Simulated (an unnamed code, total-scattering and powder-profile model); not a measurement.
# Cell from a noisy scan: NiSn5

Simulated profile: kinematic lines, pseudo-Voigt shape with a Gaussian part from the instrument and a Lorentzian part 0.9λ/(D cos θ) + 4ε tan θ from the sample; no absorption or asymmetry.

Set-up: Co Kα1+Kα2 X-rays, λ = 1.789 Å (Kα1); 10° to 45° in steps of 0.02°; instrument width H² = U tan²θ + V tan θ + W with U = 0.00417, V = -0.00468, W = 0.00549 deg²; strongest peak 100000 counts, Poisson noise, background 1 % of it at low angle. The phase is pure NiSn5. A made-up structure: cell and coordinates come from a PBEsol relaxation of a made-up starting structure. Peaks picked from the smoothed scan:

| 2θ (°) | height | FWHM (°) |
| --- | --- | --- |
| 11.526 | 13.9 | 0.084 |
| 20.173 | 2.0 | 0.097 |
| 23.167 | 9.0 | 0.051 |
| 23.289 | 10.0 | 0.222 |
| 30.895 | 17.4 | 0.117 |
| 33.096 | 4.8 | 0.122 |
| 35.045 | 18.6 | 0.126 |
| 37.107 | 4.8 | 0.135 |
| 39.057 | 4.2 | 0.135 |
| 40.761 | 21.5 | 0.070 |
| 40.984 | 39.4 | 0.140 |
| 42.588 | 100.0 | 0.146 |
| 42.676 | 54.8 | 0.014 |
| 44.197 | 12.8 | 0.095 |
| 44.293 | 6.7 | 0.032 |

Picked widths are read at half the prominence, so those of peaks with close neighbours or at the end of the range are artefacts. Some picked peaks are Kα2 partners.

Q: What cell do the peaks give, and how far can it be trusted?

On orthorhombic axes (1/d² = h²/a² + k²/b² + l²/c²) the peaks free of neighbours at other d are 11.526° = 020, 30.895° = 041, 33.096° = 110, 35.045° = 060, 37.107° = 130, 39.057° = 111, 42.588° = 131, 44.197° = 150. Least squares on the picked positions gives a = 3.1909 Å, b = 17.8249 Å, c = 5.1099 Å, r.m.s. 0.0029° in 2θ. The other picked peaks are weak, overlap or lie at the end of the range, and are left out of the fit. Where Kα1 and Kα2 aren't resolved the maximum lies above the Kα1 position, which biases the cell low.

The simulation used a = 3.1910 Å, b = 17.8273 Å, c = 5.1105 Å in Cmmm, with microstrain 0.0002; 14 lines above 0.2 % of the strongest lie in the range and 15 maxima were picked. The fitted edges miss the true ones by up to 0.0024 Å.

All indices obey h+k=2n, so the lattice is C-centred (C). The space group sets no further condition on zones or rows. Absences alone leave C222, Cmm2, C2mm, Cm2m and Cmmm; intensities must choose among them.

Run time: 9.6 min on 4 threads of Arm Neoverse V1, shared host (unnamed code, cell relaxation, PBEsol, spin-polarised, NiSn5, 6 atoms, k-mesh 5×8×8, cutoff 420 eV).

[A formula made up here can match a known compound.]
